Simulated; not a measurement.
# O on Rh(111), hcp start, 2x2 cell: photoemission fingerprints, part 2 of 3

What would XPS and UPS show for O on Rh(111), hcp start, 2x2 cell?

DFT, PBE, plane-wave PAW, scalar-relativistic; PAW set soft_1.

So far, work function, upper face (eV): step 2 (the clean face) 5.14; step 3 (relaxation) 6.15.

## (4) Bands by layer

The main run: bands along the zone's path, each state's share in the top and middle regions, the DOS and the planar potential. The cell holds 4 small cells, so the bands are unfolded.

input.yaml

```yaml
crystal:
  lattice:
    - [5.4164379439, 0.0, 0.0]
    - [2.7082189719, 4.6907728574, 0.0]
    - [0.0, 0.0, 22.783754593]
  atoms:
    - { symbol: O, position: [0.3294623513, 0.3410779351, 0.6743894228] }
    - { symbol: O, position: [0.8410754036, 0.829476891, 0.6743889576] }
    - { symbol: O, position: [0.3294591238, 0.8294858118, 0.674390023] }
    - { symbol: Rh, position: [-0.004211638, 0.0084399817, 0.6215941665] }
    - { symbol: Rh, position: [0.500005435, 9.1561e-06, 0.6259297701] }
    - { symbol: Rh, position: [-0.0042155783, 0.4957944575, 0.6215973628] }
    - { symbol: Rh, position: [0.5084274975, 0.4958007699, 0.6215978755] }
    - { symbol: Rh, position: [0.8333137333, 0.3333393891, 0.5240816224] }
    - { symbol: Rh, position: [0.3330974808, 0.3337653451, 0.520499313] }
    - { symbol: Rh, position: [0.8337427141, 0.8331212532, 0.5204985469] }
    - { symbol: Rh, position: [0.3330961604, 0.8331195444, 0.5204974736] }
    - { symbol: Rh, position: [0.166666667, 0.166666667, 0.426235785] }
    - { symbol: Rh, position: [0.666666667, 0.166666667, 0.426235785] }
    - { symbol: Rh, position: [0.166666667, 0.666666667, 0.426235785] }
    - { symbol: Rh, position: [0.666666667, 0.666666667, 0.426235785] }
    - { symbol: Rh, position: [0.0, 0.0, 0.329181916] }
    - { symbol: Rh, position: [0.5, 0.0, 0.329181916] }
    - { symbol: Rh, position: [0.0, 0.5, 0.329181916] }
    - { symbol: Rh, position: [0.5, 0.5, 0.329181916] }
kpoints:
  mp_grid: { grid: [12, 12, 1] }
scf:
  occupations: { method: fermi_dirac, width: 0.05 }
  n_extra_bands: 16
hamiltonian:
  xc: pbe
  pseudopotentials: { kind: paw, paw: { folder: soft_1 } }
output:
  forces: true
  write_potential: true
  volumetric_format: []
  dos:
    projected:
      site_lists:
        adsorbate: [0, 1, 2]
        layer_1: [3, 4, 5, 6]
        layer_2: [7, 8, 9, 10]
        layer_3: [11, 12, 13, 14]
        other_layers: [15, 16, 17, 18]
    de: 0.05
    e_range: [-30, 12]
    method: { smearing: { sigma: 0.15, scheme: gaussian } }
  eigenstates:
    kpoints:
      - [0.33333333, -0.33333333, 0.0]
      - [0.25, -0.375, 0.0]
      - [0.16666667, -0.41666667, 0.0]
      - [0.08333333, -0.45833333, 0.0]
      - [0.0, 0.5, 0.0]
      - [-0.08333333, 0.45833333, 0.0]
      # [... 29 more points ...]
      - [0.25, 0.5, 0.0]
      - [0.29166667, -0.41666667, 0.0]
    e_range: [-8.0, 4.0]
    unfold:
      supercell_matrix: [[2, 0, 0], [0, 2, 0], [0, 0, 1]]
      layers:
        axis: 3
        edges: [0.153618, 0.428126, 0.428226, 0.572739, 0.572839, 0.849952]
efield:
  axis: 3
  dipole_correction: true
```

Started as:

```bash
$ dft run input.yaml --threads 8 --pin off --max-ram 40960MiB --backend cuda --events-out ev --progress --plain --runs-dir out
```

Numbers of over 12 decimals in the logs are rounded to 6 here.

What it wrote:

```text
Warning: at least one further symmetry operation maps every atom of the structure, as the run holds it, onto an atom to within 2.45e-5 (fractional), and is not used: no operation is sought that the atoms, as the run holds them, miss by more than 2.00e-5, twice crystal.symmetry.tolerance (1.0e-5). The run uses 1 unitary operations. The run imposes no operation that its atoms and lattice do not hold. Figures that only  [...]
[...]
Crystal: 19 atoms, lattice volume = 578.873 Å³
Basis set: ecut = 420 eV, 11267 PW (Γ), exchange–correlation on 80×80×320 points (8 copies of the dense FFT grid, shifted against one another)
Bands: 161, of which v1, the nominal top of the filled ones, is band 145 counted from 1 (144 counted from 0)
Symmetry: 1 space group operations
[...]
k-points: 74 of 144 (time reversal used)
[...]
SCF iter   1: F=—  HF=-104151.413648 eV  |F-HF|=—  |Δ(HF+E_count)|=         —  Δρ=9.61e-2  dr2=9.39e1  ethr=3.10e-3  p=-0.000 e·Å  D=-2.02e-6 V/Å  ΔV_dip=0.00 eV  dr2_dipole=8.82e0  V_vac-E_F(+/−)=5.66/5.66 eV  ⟨swp⟩=7.6  Hψ=47301  notcnv=0
[...]
SCF iter   3: F=—  HF=-104139.557556 eV  |F-HF|=—  |Δ(HF+E_count)|=    1.09e1  Δρ=6.90e-3  dr2=9.85e-1  ethr=3.10e-3  p=-0.081 e·Å  D=-2.53e-2 V/Å  ΔV_dip=0.58 eV  dr2_dipole=5.13e-1  V_vac-E_F(+/−)=5.98/5.40 eV  ⟨swp⟩=2.7  Hψ=26357  notcnv=0
[...]
SCF 1 converged in 13 iterations: F = -104139.478828 eV  dr2 = 1.56e-8
[...]
SCF converged after 13 iterations
[...]
```

It took 12 s on 1 × NVIDIA GB200 with 8 threads of Arm Neoverse V2, shared host; peak memory 4.6 GiB; 45 s of CPU time.

This step gave:

```yaml
free_energy: -104139.4788 eV
energy_at_zero_smearing: -104139.3707 eV
smearing_term_ts: 0.2163 eV
fermi_energy: 5.556 eV
share_of_occupied_states_in_no_projected_shell: 0.0111 of the occupied states in the window
dos_at_the_fermi_level: 26.60 states/eV/cell
work_function_lower_face: 5.123 eV
```

A(k,E), total over k along the path and E. Zero: Fermi level.

Ten even steps from '0' (0.3 eV⁻¹) to '9' (7.3 eV⁻¹), each cell a mean:
```
001111122212121211222233211000
112332101222321222113556543211
443234422233544322236665655444
433222443334343211256544454444
222123343234444334565322233322
333332434455545544553222222233
332233344532222455443333223323
112222356434443356543222221221
544544445677667776432222233345
333334345898889975444433234433
344444444579998643343322233443
444444555533333454432233322234
555555543211111233321111113545
565445542100000013322222234465
554444443100000023332222222455
122333212210001222343322234321
111111121233333322345555542111
111001122234443222122233322111
000100111111111121100111110000
000111112221001221000000000000
000000000122222110000111111000
000000000001110000000000000000
```
Columns: k along the path (Å⁻¹) from 0 to 3.66; rows upwards: E (eV) from -7.7 to 1.29.

A(k,E), top over k along the path and E. Zero: Fermi level.

Values in eV⁻¹, 12 rows by 16 columns, each cell a mean:
```
0.45 0.71 0.70 0.67 0.84 1.01 1.03 1.02 1.02 0.90 0.76 0.74 0.87 0.92 0.69 0.43
0.85 0.86 0.77 0.51 0.48 0.61 0.69 0.66 0.50 0.36 0.45 0.79 1.07 1.00 0.89 0.85
0.70 0.57 0.65 0.70 0.55 0.66 0.68 0.72 0.58 0.52 0.79 1.01 0.80 0.72 0.70 0.72
0.42 0.43 0.57 0.78 0.71 0.66 0.70 0.64 0.73 0.75 0.85 0.68 0.66 0.54 0.42 0.41
0.52 0.52 0.54 0.76 1.16 1.37 1.50 1.47 1.28 1.23 0.81 0.71 0.88 0.84 0.60 0.53
0.65 0.74 0.70 0.63 0.99 1.27 1.19 1.23 1.20 0.84 0.84 0.74 0.43 0.59 0.77 0.66
0.96 1.01 1.12 1.23 0.94 0.62 0.56 0.57 0.70 0.90 0.75 0.57 0.59 0.66 0.91 0.95
1.08 0.91 0.81 0.66 0.45 0.22 0.16 0.18 0.31 0.54 0.55 0.46 0.43 0.48 0.71 1.06
0.68 0.70 0.61 0.49 0.44 0.42 0.37 0.38 0.49 0.63 0.68 0.59 0.54 0.54 0.54 0.64
1.01 0.80 0.79 1.04 1.04 1.26 1.43 1.38 1.09 0.99 1.12 1.14 1.03 1.09 1.13 1.05
0.45 0.77 1.03 1.00 1.17 0.79 0.46 0.55 1.01 0.85 0.50 0.47 0.60 0.58 0.60 0.45
0.68 0.61 0.49 0.45 0.43 0.69 0.85 0.81 0.56 0.59 0.76 0.82 0.83 0.82 0.69 0.69
```
Columns: k along the path (Å⁻¹) from 0 to 3.66; rows upwards: E (eV) from -7.7 to 1.29.

A(k,E), middle over k along the path and E. Zero: Fermi level.

Ten even steps from '_' (0.03 eV⁻¹) to '@' (3.76 eV⁻¹), each cell a mean:
```
__________________________________________........__________
__..::::::::______....__....__............--++**==--::....__
----::::::----::..::::::--::::::::....::==**++======--------
--::::....::--::::::::--::::::........--++--::..::----::----
............::--::..::------::::::::--++--..........::::....
::::::::....::::----==========------==--................::::
--::::::::::::----::::::::::::::::----::..::::::......::::--
..........::::--==::..::::::::::--==--::..........::........
....::::::------==++==--::::--==++==--::........::::::::....
::::::::::::::::==**##**++++####++==----==----::::::----::::
::--------::::::--==**@@@@@@##++--::----::::::::::::::----::
----------------++++==--------====----::..::::::::::::..::--
==--============--::..........::::--::....________..::----==
======----==++--....____________..::::..............::--++==
**++========----::______________..::::::............::==++**
..::::------::..::..__________..::::------::....::--++--::..
____________......::....__....::....::--++++++++++==::..____
______________....__..::::::::............::::--::..________
________________....__......____..__________________________
__________________....______....____________________________
____________________..........______________________________
________________________....________________________________
```
Columns: k along the path (Å⁻¹) from 0 to 3.66; rows upwards: E (eV) from -7.7 to 1.29.

A(k,E), bottom over k along the path and E. Zero: Fermi level.

Ten even steps from '0' (0.02 eV⁻¹) to '9' (2.76 eV⁻¹), each cell a mean:
```
000001111102131011111345310000
112333101212431221114766643211
443234632345755433349765665444
543323664445453222487544555555
122233354356566445775332344322
445543445575556756553222234244
333333356732223576553433324533
223333466633333567743222232442
988875445699999877532221233469
654356456999889986444322224556
444445775578997543443333333454
334444544432222343322223322233
555554343210001123321111113545
554445542100000013433322345555
444444444200000133344443443434
112222212431012432333333334211
000000011134444211234444432000
000000001112221111001122110000
000000000101110110000000000000
000000000010001100000000000000
000000000001111000000000000000
000000000000000000000000000000
```
Columns: k along the path (Å⁻¹) from 0 to 3.66; rows upwards: E (eV) from -7.7 to 1.29.

Peaks of A(k,E) at the labelled points: for each region the eleven nearest the zero at most, each over 6 % of that point's highest, less those above the energy where the solved bands run out; weight and spread sum the levels within three half widths or 0.3 eV, so near peaks share levels. Peaks of the spectral function, the first 40 of 121 rows:

| point | weight on | E (eV) | A (1/eV) | weight near the peak | rms spread of levels (eV) |
| --- | --- | --- | --- | --- | --- |
| K | total | -5.48 | 1.753 | 1.241 | 0.202 |
| K | total | -4.64 | 5.343 | 3.114 | 0.121 |
| K | total | -4.14 | 5.12 | 3.973 | 0.262 |
| K | total | -3.72 | 4.607 | 3.801 | 0.265 |
| K | total | -3.26 | 3.812 | 3.456 | 0.307 |
| K | total | -2.84 | 3.207 | 2.398 | 0.26 |
| K | total | -2.28 | 5.551 | 2.947 | 0.108 |
| K | total | -1.32 | 2.921 | 2.216 | 0.173 |
| K | total | -1.04 | 3.653 | 2.717 | 0.205 |
| K | total | 0.08 | 5.854 | 3.906 | 0.21 |
| K | top | -4.12 | 1.599 | 1.028 | 0.215 |
| K | top | -3.72 | 0.872 | 1.036 | 0.285 |
| K | top | -3.24 | 1.321 | 0.829 | 0.179 |
| K | top | -2.46 | 0.632 | 0.555 | 0.239 |
| K | top | -2.1 | 0.729 | 0.529 | 0.215 |
| K | top | -1.34 | 0.452 | 0.27 | 0.236 |
| K | top | -0.8 | 0.832 | 0.699 | 0.239 |
| K | top | -0.38 | 0.839 | 0.616 | 0.273 |
| K | top | 0.08 | 1.055 | 0.992 | 0.297 |
| K | top | 0.48 | 0.931 | 0.783 | 0.194 |
| K | middle | -4.64 | 2.938 | 1.738 | 0.11 |
| K | middle | -4.14 | 1.784 | 1.669 | 0.298 |
| K | middle | -3.74 | 1.94 | 1.676 | 0.282 |
| K | middle | -3.36 | 1.592 | 1.434 | 0.226 |
| K | middle | -2.84 | 1.203 | 0.862 | 0.258 |
| K | middle | -2.5 | 0.703 | 0.881 | 0.329 |
| K | middle | -2.08 | 0.821 | 0.479 | 0.199 |
| K | middle | -1.34 | 1.509 | 0.95 | 0.159 |
| K | middle | -1.06 | 1.205 | 1.123 | 0.214 |
| K | middle | 0.08 | 2.367 | 1.431 | 0.172 |
| K | bottom | -4.6 | 1.473 | 1.112 | 0.199 |
| K | bottom | -4.14 | 1.737 | 1.29 | 0.249 |
| K | bottom | -3.72 | 1.802 | 1.153 | 0.209 |
| K | bottom | -3.22 | 1.065 | 0.874 | 0.209 |
| K | bottom | -2.82 | 1.584 | 0.805 | 0.179 |
| K | bottom | -2.28 | 4.362 | 1.979 | 0.01 |
| K | bottom | -1.06 | 1.948 | 1.091 | 0.148 |
| K | bottom | 0.04 | 2.482 | 1.313 | 0.093 |
| Γ | total | -7.06 | 2.416 | 1.883 | 0.185 |
| Γ | total | -6.06 | 2.977 | 2.346 | 0.161 |

The DOS has structure finer than the step of the table below, so its rows give means over 1 eV, whole bins alone (the curve runs from -21.9 to 1.02 eV). Peaks (eV: height): total -5.0: 23.6, -2.6: 33.7, -1.5: 26.1, 0.2: 29.5; Rh 4d -4.8: 19.8, -2.6: 30.9, -1.5: 23.8, 0.3: 27.3; O 2p -7.1: 4.90, -5.7: 6.05, -3.6: 1.90; Rh 5s -19.9: 0.814, -5.4: 3.72, -2.0: 1.80; Rh 5p* -19.5: 0.112, -4.2: 0.468, -2.5: 0.600.

* holds the states left over by the projection beside any projected weight of its own. DOS against E, zero at the Fermi level; means over each step; values in states/eV/cell:

| E (eV) | total | Rh 4d | O 2p | Rh 5s | Rh 5p* | O 2s |
| --- | --- | --- | --- | --- | --- | --- |
| -21 | 0 | 0 | 0 | 0 | 0 | 0 |
| -20 | 4.13 | 0.279 | 0.0589 | 0.346 | 0.0416 | 3.40 |
| -19 | 1.87 | 0.184 | 0.0292 | 0.0460 | 0.0175 | 1.59 |
| -18 | 0 | 0 | 0 | 0 | 0 | 0 |
| -17 | 0 | 0 | 0 | 0 | 0 | 0 |
| -16 | 0 | 0 | 0 | 0 | 0 | 0 |
| -15 | 0 | 0 | 0 | 0 | 0 | 0 |
| -14 | 0 | 0 | 0 | 0 | 0 | 0 |
| -13 | 0 | 0 | 0 | 0 | 0 | 0 |
| -12 | 0 | 0 | 0 | 0 | 0 | 0 |
| -11 | 0 | 0 | 0 | 0 | 0 | 0 |
| -10 | 0 | 0 | 0 | 0 | 0 | 0 |
| -9 | 0 | 0 | 0 | 0 | 0 | 0 |
| -8 | 1.11 | 0.436 | 0.583 | 0.0724 | 0.0110 | 0.00424 |
| -7 | 7.61 | 2.97 | 3.35 | 1.12 | 0.0790 | 0.0913 |
| -6 | 12.7 | 6.11 | 4.31 | 1.97 | 0.133 | 0.203 |
| -5 | 22.4 | 17.9 | 1.19 | 2.94 | 0.244 | 0.0537 |
| -4 | 22.0 | 19.4 | 0.959 | 1.19 | 0.385 | 0.0710 |
| -3 | 28.1 | 25.3 | 1.07 | 1.18 | 0.501 | 0.0528 |
| -2 | 26.1 | 23.0 | 1.20 | 1.33 | 0.543 | 0.0292 |
| -1 | 23.5 | 21.6 | 0.628 | 0.875 | 0.371 | 0.0144 |
| 0 | 26.7 | 24.6 | 0.950 | 0.865 | 0.317 | 0.0213 |

Sums over each group's atoms; a table of it gives point samples, which can step over narrow peaks. Table of DOS of the group by E, zero at the Fermi level; 7 of 10 lines; values in states/eV:

| E (eV) | layer 3: Rh 4d | other layers: Rh 4d | layer 2: Rh 4d | layer 1: Rh 4d | adsorbate: O 2p | other layers: Rh 5s | layer 3: Rh 5s |
| --- | --- | --- | --- | --- | --- | --- | --- |
| -20 | 0 | 0 | 3.3e-4 | 0.142 | 0.0421 | 2.1e-6 | 5.5e-5 |
| -18 | 0 | 0 | 0 | 0 | 0 | 0 | 0 |
| -16 | 0 | 0 | 0 | 0 | 0 | 0 | 0 |
| -14 | 0 | 0 | 0 | 0 | 0 | 0 | 0 |
| -12 | 0 | 0 | 0 | 0 | 0 | 0 | 0 |
| -10 | 0 | 0 | 0 | 0 | 0 | 0 | 0 |
| -8 | 1.9e-4 | 0 | 0.00232 | 0.0706 | 0.0949 | 5.4e-5 | 3.2e-4 |
| -6 | 0.434 | 0.0657 | 0.853 | 4.29 | 5.05 | 0.252 | 0.800 |
| -4 | 4.93 | 5.16 | 5.16 | 4.18 | 0.769 | 0.293 | 0.252 |
| -2 | 4.09 | 7.86 | 4.45 | 5.26 | 1.30 | 0.705 | 0.283 |
| 0 | 6.76 | 7.20 | 5.75 | 4.77 | 0.969 | 0.463 | 0.166 |

Simulated valence spectra by photon energy, shown to 13 eV, since a deeper line would dwarf them at some energies; the 100 % can be that line's tail at the edge; this run's widths, added to any smearing of the DOS itself: Gaussian 0.3 eV, Lorentzian 0.2 eV. Intensity against binding energy, zero at the Fermi level; values in % of the maximum within 13 eV:

| binding energy (eV) | 21.2 eV | 100 eV | 150 eV | 1486.7 eV | 9251.7 eV |
| --- | --- | --- | --- | --- | --- |
| -1.0 | 2.29 | 0.959 | 1.42 | 2.26 | 2.31 |
| -0.5 | 5.33 | 2.11 | 3.19 | 5.30 | 5.33 |
| 0.0 | 41.2 | 15.6 | 24.0 | 41.2 | 40.7 |
| 0.5 | 73.2 | 26.7 | 41.9 | 73.9 | 73.7 |
| 1.0 | 71.0 | 23.5 | 38.8 | 73.4 | 73.8 |
| 1.5 | 75.3 | 29.4 | 44.6 | 75.4 | 77.0 |
| 2.0 | 80.8 | 37.0 | 52.3 | 78.2 | 84.4 |
| 2.5 | 99.3 | 39.2 | 59.4 | 98.7 | 99.0 |
| 3.0 | 87.7 | 35.1 | 53.3 | 87.1 | 89.4 |
| 3.5 | 84.8 | 43.0 | 59.0 | 78.4 | 81.2 |
| 4.0 | 71.8 | 31.1 | 45.9 | 70.4 | 74.6 |
| 4.5 | 62.5 | 25.4 | 38.5 | 63.3 | 74.6 |
| 5.0 | 67.4 | 32.9 | 46.2 | 66.1 | 89.8 |
| 5.5 | 77.9 | 83.7 | 88.3 | 51.1 | 77.3 |
| 6.0 | 62.9 | 93.0 | 91.4 | 27.4 | 46.0 |
| 6.5 | 34.1 | 52.7 | 51.4 | 13.7 | 26.1 |
| 7.0 | 47.8 | 75.7 | 72.3 | 16.8 | 28.1 |
| 7.5 | 29.2 | 46.9 | 44.1 | 9.42 | 13.9 |
| 8.0 | 6.24 | 9.42 | 8.99 | 2.36 | 3.24 |
| 8.5 | 1.88 | 2.44 | 2.44 | 0.969 | 1.33 |
| 9.0 | 1.14 | 1.36 | 1.40 | 0.668 | 0.898 |
| 9.5 | 0.809 | 0.913 | 0.966 | 0.514 | 0.679 |
| 10.0 | 0.620 | 0.676 | 0.730 | 0.415 | 0.543 |
| 10.5 | 0.496 | 0.531 | 0.585 | 0.347 | 0.450 |
| 11.0 | 0.409 | 0.437 | 0.489 | 0.296 | 0.383 |
| 11.5 | - | 0.372 | 0.424 | 0.257 | 0.334 |
| 12.0 | - | 0.326 | 0.379 | 0.227 | 0.296 |
| 12.5 | - | 0.295 | 0.349 | 0.203 | 0.267 |

Maxima picked by a test of local sharpness, so broad peaks and shoulders can be missing; peaks within 0.45 eV of a curve's cut are left out. Valence peaks, by row:

| photon energy (eV) | binding energy (eV) | height (% of the maximum within 13 eV) | main shell | its share (%) |
| --- | --- | --- | --- | --- |
| 21.2 | 7 | 48.2 | O 2p | 66.76 |
| 21.2 | 5.55 | 78.96 | Rh 4d | 54.59 |
| 21.2 | 3.5 | 85.02 | Rh 4d | 85.05 |
| 21.2 | 2.55 | 100 | Rh 4d | 90.12 |
| 21.2 | 1.5 | 75.43 | Rh 4d | 89.88 |
| 21.2 | 0.6 | 73.7 | Rh 4d | 91.49 |
| 100 | 19.55 | 127.6 | O 2s | 97.59 |
| 100 | 7 | 76.21 | O 2p | 91.33 |
| 100 | 5.75 | 100 | O 2p | 87.98 |
| 100 | 3.55 | 43.37 | O 2p | 62.64 |
| 100 | 2.35 | 39.88 | O 2p | 58 |
| 100 | 0.45 | 26.79 | O 2p | 52.09 |
| 150 | 19.55 | 183.5 | O 2s | 97.95 |
| 150 | 7 | 72.8 | O 2p | 82.88 |
| 150 | 5.7 | 100 | O 2p | 75.67 |
| 150 | 3.5 | 59.3 | Rh 4d | 54.08 |
| 150 | 2.5 | 59.51 | Rh 4d | 64.74 |
| 150 | 0.5 | 41.97 | Rh 4d | 68.61 |
| 1487 | 19.55 | 24.47 | O 2s | 87.93 |
| 1487 | 7 | 16.95 | Rh 4d | 89.04 |
| 1487 | 4.85 | 67.03 | Rh 4d | 96.62 |
| 1487 | 2.6 | 100 | Rh 4d | 98.71 |
| 1487 | 1.45 | 75.64 | Rh 4d | 98.69 |
| 1487 | 0.75 | 75.11 | Rh 4d | 98.84 |
| 9252 | 19.6 | 61.48 | O 2s | 88.49 |
| 9252 | 6.95 | 28.36 | Rh 5s | 53.77 |
| 9252 | 5.05 | 90.19 | Rh 4d | 59.87 |
| 9252 | 4.15 | 75.05 | Rh 4d | 77.41 |
| 9252 | 2.6 | 100 | Rh 4d | 85.01 |
| 9252 | 0.75 | 75.4 | Rh 4d | 85.08 |

The planar mean, electrostatic potential oscillates, so the rows of the table below give means over windows of 1 Å about each position, cut where the curve ends. Its maxima inside the range that stand out by 2 % of the span (Å: eV): 8.5: -0.442, 10.8: -0.999, 13.0: -0.121. Its minima: 7.5: -23.6, 9.7: -23.9, 11.8: -23.7, 14.2: -24.5.

From the Fermi level. The planar mean, electrostatic potential by z; means over each step:

z (Å), planar mean, electrostatic potential (eV) and a bar from the least value:
```
        0        5.5 #############################
        1        5.2 #############################
        2        5.1 #############################
        3        5.1 #############################
        4        5.1 #############################
        5        5.0 #############################
        6        3.6 ###########################
        7      -12.8 ########
        8      -13.0 ########
        9       -8.7 #############
       10      -17.7 ##
       11       -6.1 ################
       12      -19.7 
       13       -3.2 ###################
       14      -19.8 
       15      -10.5 ###########
       16        2.4 ##########################
       17        6.1 ##############################
       18        6.2 ##############################
       19        6.2 ##############################
       20        6.2 ##############################
       21        6.2 ##############################
       22        6.0 ##############################
```

[end of part 2 of 3]

[Logs are printed without paths, hosts, clocks, repeated set-up lines and the standing remarks that a program may print on its own settings, such as how far it seeks lower states.]

[Hosts, paths, dates, database ids (printed as entryN), source tags and the programs' standing remarks are cut or masked in the printed files.]

[Maps of the electrostatic potential energy from the program leave out the sawtooth potential of an applied field or a dipole correction, so their vacuum need not be flat; work functions include it.]
